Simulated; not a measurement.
# SnS2/MgBr2: band offsets and transmission through a thin layer, part 2 of 4

Is the second crystal in SnS2/MgBr2 a barrier for electrons, for holes, or both? The lead is SnS2 1T layers and the layer set into it MgBr2 1T layers, on a common net of side 3.68 Å (+0.0 % and -3.9 % against typed lattice constants near PBE's). Layer spacings come from each crystal relaxed along the normal on that net, and the joins take the mean spacing. The first steps treat the bulk crystals alone.

PBE+D3(BJ) DFT, plane waves, PAW files (the session's first sound run).

So far. Step 3 (The bulk crystal and its band edges, strain 0, crystal …): The searched edges give 1.19 eV, under the 1.29 eV of the mesh, which misses an edge.

### Step 4. Relaxing along the normal, strain -0.0392, crystal MgBr2 1T layers

This step: PBE+D3(BJ) DFT, plane waves, PAW files.

System of this step: MgBr2. It takes space group P-3m1 (No. 164, trigonal). The conventional cell has a = 3.680 Å, b = 3.680 Å, c = 6.260 Å, α = 90.00°, β = 90.00°, γ = 120.00°. Nearest to Br lie 3 Mg at 2.60 Å. Nearest to Mg lie 6 Br at 2.60 Å. Farther neighbours and most contacts between anions are not listed.

The crystal is held to the common net and relaxed along the normal.

input.yaml reads:

```yaml
crystal:
  lattice:
    - [3.68, 0.0, 0.0]
    - [-1.84, 3.1869734859, 0.0]
    - [0.0, 0.0, 6.26]
  atoms:
    - { symbol: Br, position: [0.3333333333, 0.6666666667, 0.0] }
    - { symbol: Mg, position: [0.0, 0.0, 0.2396166134] }
    - { symbol: Br, position: [0.6666666667, 0.3333333333, 0.4792332268] }
kpoints:
  mp_grid: { grid: [8, 8, 4] }
scf:
  occupations: { method: fixed }
  max_iter: 120
hamiltonian:
  xc: pbe
  dispersion: d3bj
output: {}
relax:
  f_tol: 0.01
  max_steps: 40
  cell: { fix: [a, b, angles] }
```

Launch:

```bash
dft run input.yaml --threads 4 --pin off --max-ram 10240MiB --backend cpu --events-out ev --progress --plain --runs-dir out
```

Numbers of over 12 decimals in the logs are rounded to 6 here.

Output:

```text
[...]
Crystal: 3 atoms, lattice volume = 73.418 Å³
Basis set: ecut = 420 eV, 1449 PW (Γ), exchange–correlation on 50×50×90 points (8 copies of the dense FFT grid, shifted against one another)
Bands: 16, of which v1, the nominal top of the filled ones, is band 12 counted from 1 (11 counted from 0)
Symmetry: 12 space group operations
[...]
k-points: 35 of 256
[...]
SCF iter   1: F=—  HF=-7495.349697 eV  |F-HF|=—  |Δ(HF+E_count)|=         —  Δρ=5.62e-4  dr2=1.49e-4  ethr=1.77e-3  ⟨swp⟩=5.7  Hψ=2824  notcnv=0  defer=64
[...]
SCF iter   6: F=-7495.349435 eV  HF=-7495.349434 eV  |F-HF|=2.93e-9  |Δ(HF+E_count)|=   2.74e-8  Δρ=2.20e-6  dr2=2.88e-9  ethr=1.00e-10  ⟨swp⟩=3.0  Hψ=2303  notcnv=0
SCF 1 converged in 6 iterations: F = -7495.349435 eV  dr2 = 2.88e-9
[...]
relax step   1: F+E_penalty+E_count = -7495.34943450 eV  Δ(F+E_penalty+E_count) = +0.000e0 eV  max|allowed force component| = 4.181e-1 eV/Å  Δτ_max = 0.0000 Å  P = +3.951 GPa  Ω = 73.418 Å³  fix = [a, b, alpha, beta, gamma]  reactions: a +4.500, b +4.500 GPa  (6 SCF iters, dr2 threshold 1.00e-7 eV, accepted)
Crystal: 3 atoms, lattice volume = 73.747 Å³
[...]
SCF iter   5: F=-7495.361158 eV  HF=-7495.361158 eV  |F-HF|=9.68e-8  |Δ(HF+E_count)|=   2.59e-6  Δρ=1.11e-5  dr2=6.04e-8  ethr=1.25e-9  ⟨swp⟩=5.6  Hψ=2235  notcnv=0
SCF 2 converged in 5 iterations: F = -7495.361158 eV  dr2 = 6.04e-8
relax step   2: F+E_penalty+E_count = -7495.36115786 eV  Δ(F+E_penalty+E_count) = -1.172e-2 eV  max|allowed force component| = 2.929e-1 eV/Å  Δτ_max = 0.0874 Å  P = +1.478 GPa  Ω = 73.747 Å³  energy of the carried Pulay correction = -2.421e-5 eV  fix = [a, b, alpha, beta, gamma]  reactions: a +2.688, b +2.688 GPa  (5 SCF iters, dr2 threshold 3.00e-7 eV, accepted)
Crystal: 3 atoms, lattice volume = 74.660 Å³
Basis set: ecut = 420 eV, 1485 PW (Γ), exchange–correlation on 50×50×90 points (8 copies of the dense FFT grid, shifted against one another)
[...]
SCF iter   5: F=-7495.374826 eV  HF=-7495.374826 eV  |F-HF|=6.81e-8  |Δ(HF+E_count)|=   2.55e-6  Δρ=1.18e-5  dr2=9.54e-8  ethr=1.25e-9  ⟨swp⟩=5.6  Hψ=2097  notcnv=0
SCF 3 converged in 5 iterations: F = -7495.374826 eV  dr2 = 9.54e-8
relax step   3: F+E_penalty+E_count = -7495.37482560 eV  Δ(F+E_penalty+E_count) = -1.367e-2 eV  max|allowed force component| = 1.149e-2 eV/Å  Δτ_max = 0.0526 Å  P = +2.165 GPa  Ω = 74.660 Å³  energy of the carried Pulay correction = -9.065e-5 eV  fix = [a, b, alpha, beta, gamma]  reactions: a +3.185, b +3.185 GPa  (5 SCF iters, dr2 threshold 3.00e-7 eV, accepted)
[...]
relax step   4: F+E_penalty+E_count = -7495.37508178 eV  Δ(F+E_penalty+E_count) = -2.562e-4 eV  max|allowed force component| = 1.798e-3 eV/Å  Δτ_max = 0.0075 Å  P = +2.136 GPa  Ω = 75.009 Å³  energy of the carried Pulay correction = -1.158e-4 eV  fix = [a, b, alpha, beta, gamma]  reactions: a +3.170, b +3.170 GPa  (5 SCF iters, dr2 threshold 3.82e-8 eV, accepted)
[...]
relax step   5: F+E_penalty+E_count = -7495.37510213 eV  Δ(F+E_penalty+E_count) = -2.035e-5 eV  max|allowed force component| = 1.282e-4 eV/Å  Δτ_max = 0.0023 Å  P = +2.098 GPa  Ω = 75.164 Å³  energy of the carried Pulay correction = -1.270e-4 eV  fix = [a, b, alpha, beta, gamma]  reactions: a +3.145, b +3.145 GPa  (4 SCF iters, dr2 threshold 1.17e-8 eV, accepted)
[...]
SCF iter   5: F=-7495.375212 eV  HF=-7495.375212 eV  |F-HF|=2.91e-11  |Δ(HF+E_count)|=   3.51e-9  Δρ=1.04e-7  dr2=1.18e-11  ethr=1.00e-12  ⟨swp⟩=7.1  Hψ=2864  notcnv=0
SCF 6 converged in 5 iterations: F = -7495.375212 eV  dr2 = 1.18e-11
relax step   6: F+E_penalty+E_count = -7495.37521168 eV  Δ(F+E_penalty+E_count) = -1.095e-4 eV  max|allowed force component| = 1.849e-4 eV/Å  Δτ_max = 0.0000 Å  P = +2.097 GPa  Ω = 75.164 Å³  fix = [a, b, alpha, beta, gamma]  reactions: a +3.144, b +3.144 GPa  stress off target by 2.31e-3 GPa on what of the cell is left free  SCF on the basis re-selected at this cell (its energy is not comparable with the rows above)  (5 SCF iters)
basis re-selected at this cell: Δ(F+E_penalty+E_count) = -1.095e-4 eV, ΔP = -0.002 GPa vs the last step (what re-selecting the basis moved, of the pressure what is left beyond the Pulay correction that the steps carried, after the strain that the cell walked since its last selection, with what the two solves' SCF thresholds leave and, on support functions, any second-order correction that the steps lacked; it is no m [...]
SCF converged after 5 iterations
Free energy (F): -7495.375212 eV
[...]
Internal energy: -7495.375212 eV  (E = F + TS)
E sigma→0 (E₀):  -7495.375212 eV
Fermi energy:    3.374901 eV
[...]
--- Forces (eV/Å), atoms counted from 1 ---
  atom   1  Br    -0.00000000     0.00000000     0.00018489
  atom   2  Mg     0.00000000    -0.00000000     0.00000000
  atom   3  Br     0.00000000     0.00000000    -0.00018489
  max |Σ_I F_I| component: 5.42e-20 eV/Å
--- Stress (GPa, compression-positive) ---
        3.143807       0.000000       0.000000
        0.000000       3.143807       0.000000
        0.000000       0.000000       0.002311
  P = ⅓ Tr σ = 2.0966 GPa (20.966 kbar)
--- Relaxed structure (5 steps of the walk, 5 accepted, 1 SCFs on fresh bases) ---
[...]
cell:  # Å, volume = 75.1637 Å³
    - [3.680000, 0, 0]
    - [-1.840000, 3.186973, 0]
    - [0, 0, 6.408877]
  atoms:
    - { symbol: Br, position: [0.333333, 0.666667, -0.00398627] }
    - { symbol: Mg, position: [0, 0, 0.239617] }
    - { symbol: Br, position: [0.666667, 0.333333, 0.483219] }
```

It took 1.6 s on 4 threads of AMD EPYC 9R45, shared host; peak memory 0.43 GiB.

The steps of the relaxation:

```csv
step,energy less that of the first step (eV),largest force component (eV/Å),pressure (GPa),volume (Å³)
1,0.0000,0.4181,3.95,73.42
2,-0.0117,0.2929,1.48,73.75
3,-0.0254,0.0115,2.16,74.66
4,-0.0256,0.0018,2.14,75.01
5,-0.0257,0.0001,2.10,75.16
6*,-0.0258,0.0002,2.10,75.16
```

Relaxation steps marked * repeat the geometry before them on a plane-wave basis chosen anew for their cell, so energy and pressure can jump there.

The run keeps the 12 symmetry operations that it works with, so distortions that break them were not tested.

```csv
"conventional cell, symmetrised",before,after,change
a (Å),3.680,3.680,-0.0 %
b (Å),3.680,3.680,-0.0 %
c (Å),6.260,6.409,+2.4 %
volume (Å³/atom),24.47,25.05,+2.4 %
```

The atoms that moved most (Å, as changes of fractional coordinates times the final cell):

```csv
atom,dx,dy,dz,length
Br1,0.000,0.000,-0.026,0.026
Br3,0.000,0.000,0.026,0.026
```

Final coordinates:

```xyz
3
Lattice="3.6800 0.0000 0.0000 -1.8400 3.1870 0.0000 0.0000 0.0000 6.4089" Properties=species:S:1:pos:R:3 pbc="T T T"
Br    0.0000    2.1246   -0.0255
Mg    0.0000    0.0000    1.5357
Br    1.8400    1.0623    3.0969
```

This step gave:

* free energy: -7495.3752 eV
* Fermi energy: 3.375 eV
* pressure: 2.097 GPa

The relaxation ends with a largest force component of 1.8e-4 eV/Å.

### Step 5. Band edges, strain -0.0392, crystal MgBr2 1T layers

This step: PBE DFT, plane waves, PAW files.

The band edges of the next crystal.

input.yaml reads:

```yaml
crystal:
  lattice:
    - [3.68, 0.0, 0.0]
    - [-1.84, 3.1869734859, 0.0]
    - [0.0, 0.0, 6.4088765749]
  atoms:
    - { symbol: Br, position: [0.3333333333, 0.6666666667, -0.0039862661] }
    - { symbol: Mg, position: [0.0, 0.0, 0.2396166134] }
    - { symbol: Br, position: [0.6666666667, 0.3333333333, 0.4832194929] }
kpoints:
  mp_grid: { grid: [8, 8, 4] }
  band_path: { path: [VBM, CBM], npoints: 24 }
scf:
  occupations: { method: fixed }
  max_iter: 120
hamiltonian:
  xc: pbe
output:
  eigenvalues: true
checkpoint:
  write: MgBr2.run
  compress: false
  write_wavefunctions: false
```

Output:

```text
[...]
Crystal: 3 atoms, lattice volume = 75.164 Å³
Basis set: ecut = 420 eV, 1485 PW (Γ)
Bands: 16, of which v1, the nominal top of the filled ones, is band 12 counted from 1 (11 counted from 0)
Symmetry: 12 space group operations
[...]
k-points: 35 of 256
[...]
SCF iter   1: F=—  HF=-7494.543767 eV  |F-HF|=—  |Δ(HF+E_count)|=         —  Δρ=5.92e-4  dr2=1.96e-4  ethr=1.77e-3  ⟨swp⟩=5.7  Hψ=2788  notcnv=0  defer=64
[...]
SCF iter   6: F=-7494.543449 eV  HF=-7494.543449 eV  |F-HF|=6.78e-10  |Δ(HF+E_count)|=   6.24e-9  Δρ=3.37e-6  dr2=4.20e-9  ethr=4.10e-10  ⟨swp⟩=5.5  Hψ=2476  notcnv=0
SCF 1 converged in 6 iterations: F = -7494.543449 eV  dr2 = 4.20e-9
[...]
SCF converged after 6 iterations
Free energy (F): -7494.543449 eV
[...]
Internal energy: -7494.543449 eV  (E = F + TS)
E sigma→0 (E₀):  -7494.543449 eV
Fermi energy:    3.374889 eV
[...]
--- Band table (eV; the first three rows and the last of 35) ---
  k-point 0: bands = [... 8 lower, 3.0022, 3.0700, 3.3749, 3.3749, 7.9527, 9.5968, 12.5589, 12.7065]
  k-point 1: bands = [... 8 lower, 3.0358, 3.0358, 3.3390, 3.3390, 8.5908, 9.6300, 12.5706, 12.6217]
  k-point 2: bands = [... 8 lower, 3.0801, 3.0801, 3.2923, 3.2923, 9.3029, 9.5833, 12.5547, 12.5547]
  k-point 34: bands = [... 8 lower, 0.8216, 1.2344, 2.5317, 2.5976, 9.7676, 10.3724, 10.7485, 12.9536]
```

The job ended after 0.84 s (4 threads; peak memory 0.39 GiB; 2.5 s of CPU time).

Numbers from this step:

| Quantity | Value |
| --- | --- |
| free energy | -7494.5434 eV |
| gap on the k-mesh | 4.578 eV |
| gap on path | 4.578 eV, by band count; negative where bands overlap |
| edge places on path | 0, 0 1/A along the path |

Levels at VBM (eV): -3.85, -0.37, -0.37, -0.30, 0.00, 0.00, 4.58, 6.22.

The searched edges give 4.58 eV, as on the mesh.

### Step 6. T(E) of the stack, stack SnS2 12 / MgBr2 3, barrier thickness 6.19 Å

This step: PBE DFT, plane waves, PAW files; ballistic transmission by layer matching, the first crystal as both leads.

System of this step: SnS2 (12) / MgBr2 (3). The cell holds 15 atoms: 8 S, 4 Sn, 2 Br and 1 Mg. Cell: a = 3.680 Å, b = 3.680 Å, c = 29.576 Å, α = 90.0°, β = 90.0°, γ = 120.0°. Regions: 0: SnS2, 12 atoms (8 S and 4 Sn); 1: MgBr2, 3 atoms (2 Br and 1 Mg). The structure's axis is c.

The layer is set into the first crystal, whose middle serves as both leads. T(E) is solved over a window about the lead's gap, at the wavevectors (0, 0) and (0, 0.4479).

input.yaml reads:

```yaml
crystal:
  lattice:
    - [3.68, 0.0, 0.0]
    - [-1.84, 3.1869734859, 0.0]
    - [0.0, 0.0, 29.5763017769]
  atoms:
    - { symbol: S, position: [0.3333333333, 0.6666666667, 0.0] }
    - { symbol: Sn, position: [0.0, 0.0, 0.0498544325] }
    - { symbol: S, position: [0.6666666667, 0.3333333333, 0.099708865] }
    - { symbol: S, position: [0.3333333333, 0.6666666667, 0.1958276036] }
    - { symbol: Sn, position: [0.0, 0.0, 0.2456820361] }
    - { symbol: S, position: [0.6666666667, 0.3333333333, 0.2955364686] }
    - { symbol: S, position: [0.3333333333, 0.6666666667, 0.3916552072] }
    - { symbol: Sn, position: [0.0, 0.0, 0.4415096397] }
    - { symbol: S, position: [0.6666666667, 0.3333333333, 0.4913640722] }
    - { symbol: S, position: [0.3333333333, 0.6666666667, 0.5874828108] }
    - { symbol: Sn, position: [0.0, 0.0, 0.6373372433] }
    - { symbol: S, position: [0.6666666667, 0.3333333333, 0.6871916758] }
    - { symbol: Br, position: [0.3333333333, 0.6666666667, 0.7908096309] }
    - { symbol: Mg, position: [0.0, 0.0, 0.8435958379] }
    - { symbol: Br, position: [0.6666666667, 0.3333333333, 0.8963820449] }
kpoints:
  mp_grid: { grid: [8, 8, 1] }
scf:
  occupations: { method: fermi_dirac, width: 0.02585 }
  max_iter: 120
hamiltonian:
  xc: pbe
output:
  eigenvalues: true
  transmission:
    leads: [[4, 7]]
    kpoints: [[0.0, 0.0], [0.0, 0.4479]]
    e_range: [-2.1, 2.6]
    de: 0.06
  write_potential: true
  write_density: true
  volumetric_format: npy
```

Output:

```text
[...]
Crystal: 15 atoms, lattice volume = 346.873 Å³
Basis set: ecut = 420 eV, 6771 PW (Γ)
Bands: 79, of which v1, the nominal top of the filled ones, is band 64 counted from 1 (63 counted from 0)
Symmetry: 12 space group operations
[...]
k-points: 10 of 64
[...]
SCF iter   1: F=—  HF=-38812.201682 eV  |F-HF|=—  |Δ(HF+E_count)|=         —  Δρ=1.11e-3  dr2=8.90e-3  ethr=1.77e-3  ⟨swp⟩=7.6  Hψ=3403  notcnv=0  defer=10
[...]
SCF iter   8: F=-38812.201497 eV  HF=-38812.201497 eV  |F-HF|=8.72e-9  |Δ(HF+E_count)|=   4.14e-7  Δρ=3.26e-6  dr2=6.07e-8  ethr=7.81e-11  ⟨swp⟩=8.7  Hψ=3516  notcnv=0
SCF 1 converged in 8 iterations: F = -38812.201497 eV  dr2 = 6.07e-8
[...]
transmission: 16 of 82 steps passed
transmission: 24 of 82 steps passed
[...]
transmission: 82 of 82 steps passed
SCF converged after 8 iterations
Free energy (F): -38812.201497 eV
[...]
Internal energy: -38812.201497 eV  (E = F + TS)
E sigma→0 (E₀):  -38812.201497 eV
Fermi energy:    6.691202 eV
[...]
--- Band table (eV; the first three rows and the last of 10) ---
  k-point 0: bands = [... 60 lower, 5.6721, 5.7077, 5.7077, 5.9643, 7.8457, 8.2493, 8.5554, 8.8707, ... 11 higher]
  k-point 1: bands = [... 60 lower, 5.7090, 5.7781, 5.8256, 5.9825, 8.5562, 8.6426, 8.7575, 8.8467, ... 11 higher]
  k-point 2: bands = [... 60 lower, 5.6412, 5.7340, 5.8075, 5.8474, 8.0656, 8.2333, 8.4471, 8.5992, ... 11 higher]
  k-point 9: bands = [... 60 lower, 5.2849, 5.3961, 5.5671, 5.6640, 8.0100, 8.2384, 8.4969, 8.7232, ... 11 higher]
--- Transmission ---
  basis      : 109 plane waves across, 41 finite elements along
  points     : 2, as listed
  energies   : 79 from -2.100000 to 2.580000 eV about the Fermi level, 0.060000 eV apart; the leads are filled to 0.000000 eV, and channels, transmission and decay are at -0.000000 eV
  crystal 0  : S2Sn1, at the sites [4, 7], period 5.7919 Å, over 23.17 Å; its Hamiltonian steps by up to 31.0 meV: too much for a lead, lay more layers or, if its atoms are ordered, name the step of that order
    offset         : up to 0.0000 Å between an atom of the period and one for which it stands
    channels       : 0.000000e0 a spin
    conductance    : none, the energies end too early or step too widely for 300 K: set another output.transmission.e_range or a lower de, or, where they end at an eighth of basis.ecutwfc, a higher one
    slowest decay  : 0.1276 /Å at (0.0000, 0.0000)
  junction   : crystal 0 to crystal 0, 10.16 to 33.95 Å
    transmission   : 0.000000e0 a spin
[...]
```

Wall time 4.4 s (4 threads); peak memory 1 GiB; 16 s of CPU time.

This step gave:

* free energy: -38812.2015 eV
* Fermi energy: 6.691 eV
* potential step in the lower lead: 31 meV
* slowest decay in the lead, at its filling level: 0.1276 Å⁻¹

One spin. Table of transmission, mean over the listed wavevectors by energy, zero at the Fermi level:

```csv
energy (eV),"transmission, mean over the listed wavevectors"
-1.980,0.277
-1.800,0.262
-1.620,0.244
-1.440,0.566
-1.380,0.400
-1.200,0.188
-1.020,0.157
-0.780,0.0862
-0.600,0.00690
-0.420,0
-0.180,0
0.000,0
0.180,0
0.420,0
0.600,0
0.780,0.100
1.020,9.3e-5
1.200,0.0405
1.380,0.0508
1.440,0.0510
1.620,0.0465
1.800,0.0375
1.980,0.0256
2.220,0.00541
2.400,0
```

Lower lead, k parallel (0, 0); values up to 1.5 1/Å, a degenerate pair printed once or twice; energies at which all values exceed this have no row. The Im kz of the slowest decaying states by energy, zero at the Fermi level:

```csv
energy (eV),decay 1 (Å⁻¹),decay 2 (Å⁻¹),decay 3 (Å⁻¹),decay 4 (Å⁻¹)
-1.980,0.929,1.23,-,-
-1.800,0.676,1.05,1.21,-
-1.620,0.443,1.08,1.19,-
-1.380,1.10,1.16,-,-
-1.200,0.145,1.11,1.14,-
-1.020,1.12,1.12,-,-
-0.780,0.363,1.09,1.12,-
-0.600,0.465,1.07,1.12,-
-0.420,0.0794,0.529,1.05,1.12
-0.180,0.114,0.584,1.02,1.11
0.000,0.128,0.613,0.997,1.11
0.180,0.134,0.634,0.973,1.10
0.420,0.132,0.653,0.939,1.09
0.600,0.123,0.663,0.913,1.08
0.780,0.103,0.669,0.886,1.08
1.020,0.0297,0.672,0.848,1.06
1.200,0.672,0.818,1.05,1.32
1.380,0.669,0.785,1.04,1.29
1.620,0.663,0.739,1.03,1.26
1.800,0.655,0.700,1.02,1.23
1.980,0.646,0.657,1.01,1.21
2.220,0.590,0.631,0.993,1.17
2.400,0.127,0.527,0.617,0.981
```

Lower lead, k parallel (0, 0). The Re kz of states that move upwards by energy, zero at the Fermi level:

```csv
energy (eV),channel 1 (Å⁻¹),channel 2 (Å⁻¹),channel 3 (Å⁻¹)
-2.10,-0.355,-,-
-1.98,-0.331,-,-
-1.86,-0.308,-,-
-1.74,-0.285,-,-
-1.62,-0.263,-,-
-1.44,-0.257,-0.257,-0.230
-1.32,-0.208,-,-
-1.20,-0.185,-,-
-1.08,-0.161,0.202,0.202
-0.96,-0.136,-,-
-0.84,-0.109,-,-
-0.72,-0.0764,-,-
-0.60,-0.0219,-,-
-0.48,-,-,-
-0.30,-,-,-
-0.18,-,-,-
-0.06,-,-,-
0.00,-,-,-
0.06,-,-,-
0.18,-,-,-
0.30,-,-,-
0.42,-,-,-
0.54,-,-,-
0.66,-,-,-
0.78,-,-,-
0.96,-,-,-
1.08,0.0477,-,-
1.20,0.0979,-,-
1.32,0.136,-,-
1.44,0.170,-,-
1.56,0.204,-,-
1.68,0.239,-,-
1.80,0.275,-,-
1.92,0.315,-,-
2.10,0.386,-,-
2.22,0.456,-,-
2.34,-,-,-
2.46,-,-,-
2.58,-,-,-
```

Lower lead, k parallel (0, 0.4479); values up to 1.5 1/Å, a degenerate pair printed once or twice; energies at which all values exceed this have no row. Table of Im kz of the slowest decaying states by energy, zero at the Fermi level:

```csv
energy (eV),decay 1 (Å⁻¹),decay 2 (Å⁻¹),decay 3 (Å⁻¹),decay 4 (Å⁻¹)
-1.9800,0.124,0.173,0.310,1.07
-1.7400,0.0497,0.116,0.260,1.05
-1.5000,0.152,1.02,-,-
-1.2600,0.150,0.995,-,-
-1.0200,0.131,0.191,0.968,-
-0.7800,0.179,0.210,0.230,0.941
-0.4800,0.208,0.218,0.330,0.906
-0.2400,0.214,0.219,0.378,0.877
0.0000,0.201,0.220,0.413,0.848
0.2400,0.173,0.211,0.438,0.818
0.4800,0.115,0.187,0.457,0.788
0.7200,0.126,0.472,0.756,-
1.0200,0.153,0.484,0.715,-
1.2600,0.178,0.198,0.489,0.679
1.5000,0.221,0.238,0.493,0.642
1.7400,0.235,0.277,0.493,0.601
1.9800,0.243,0.309,0.491,0.556
2.2200,0.247,0.337,0.487,0.504
2.5200,0.246,0.360,0.437,0.478
```

At the listed wavevectors the lead's channels close after -0.60 eV and open again at +0.66 eV (grid energies). At +0.86 eV, 0.2 eV over the upper of these grid energies, the mean transmission is 0.016, and at -0.80 eV it is 0.092. In the worse lead the potential repeats within 31 meV, which the program flags as too much for a lead, so the lead is short or a field runs through it.

(Part 2 of 4 ends here.)

[Logs are printed without paths, hosts, clocks, repeated set-up lines and the standing remarks that a program may print on its own settings, such as how far it seeks lower states.]

[Hosts, paths, dates, database ids (printed as entryN), source tags and the programs' standing remarks are cut or masked in the printed files.]
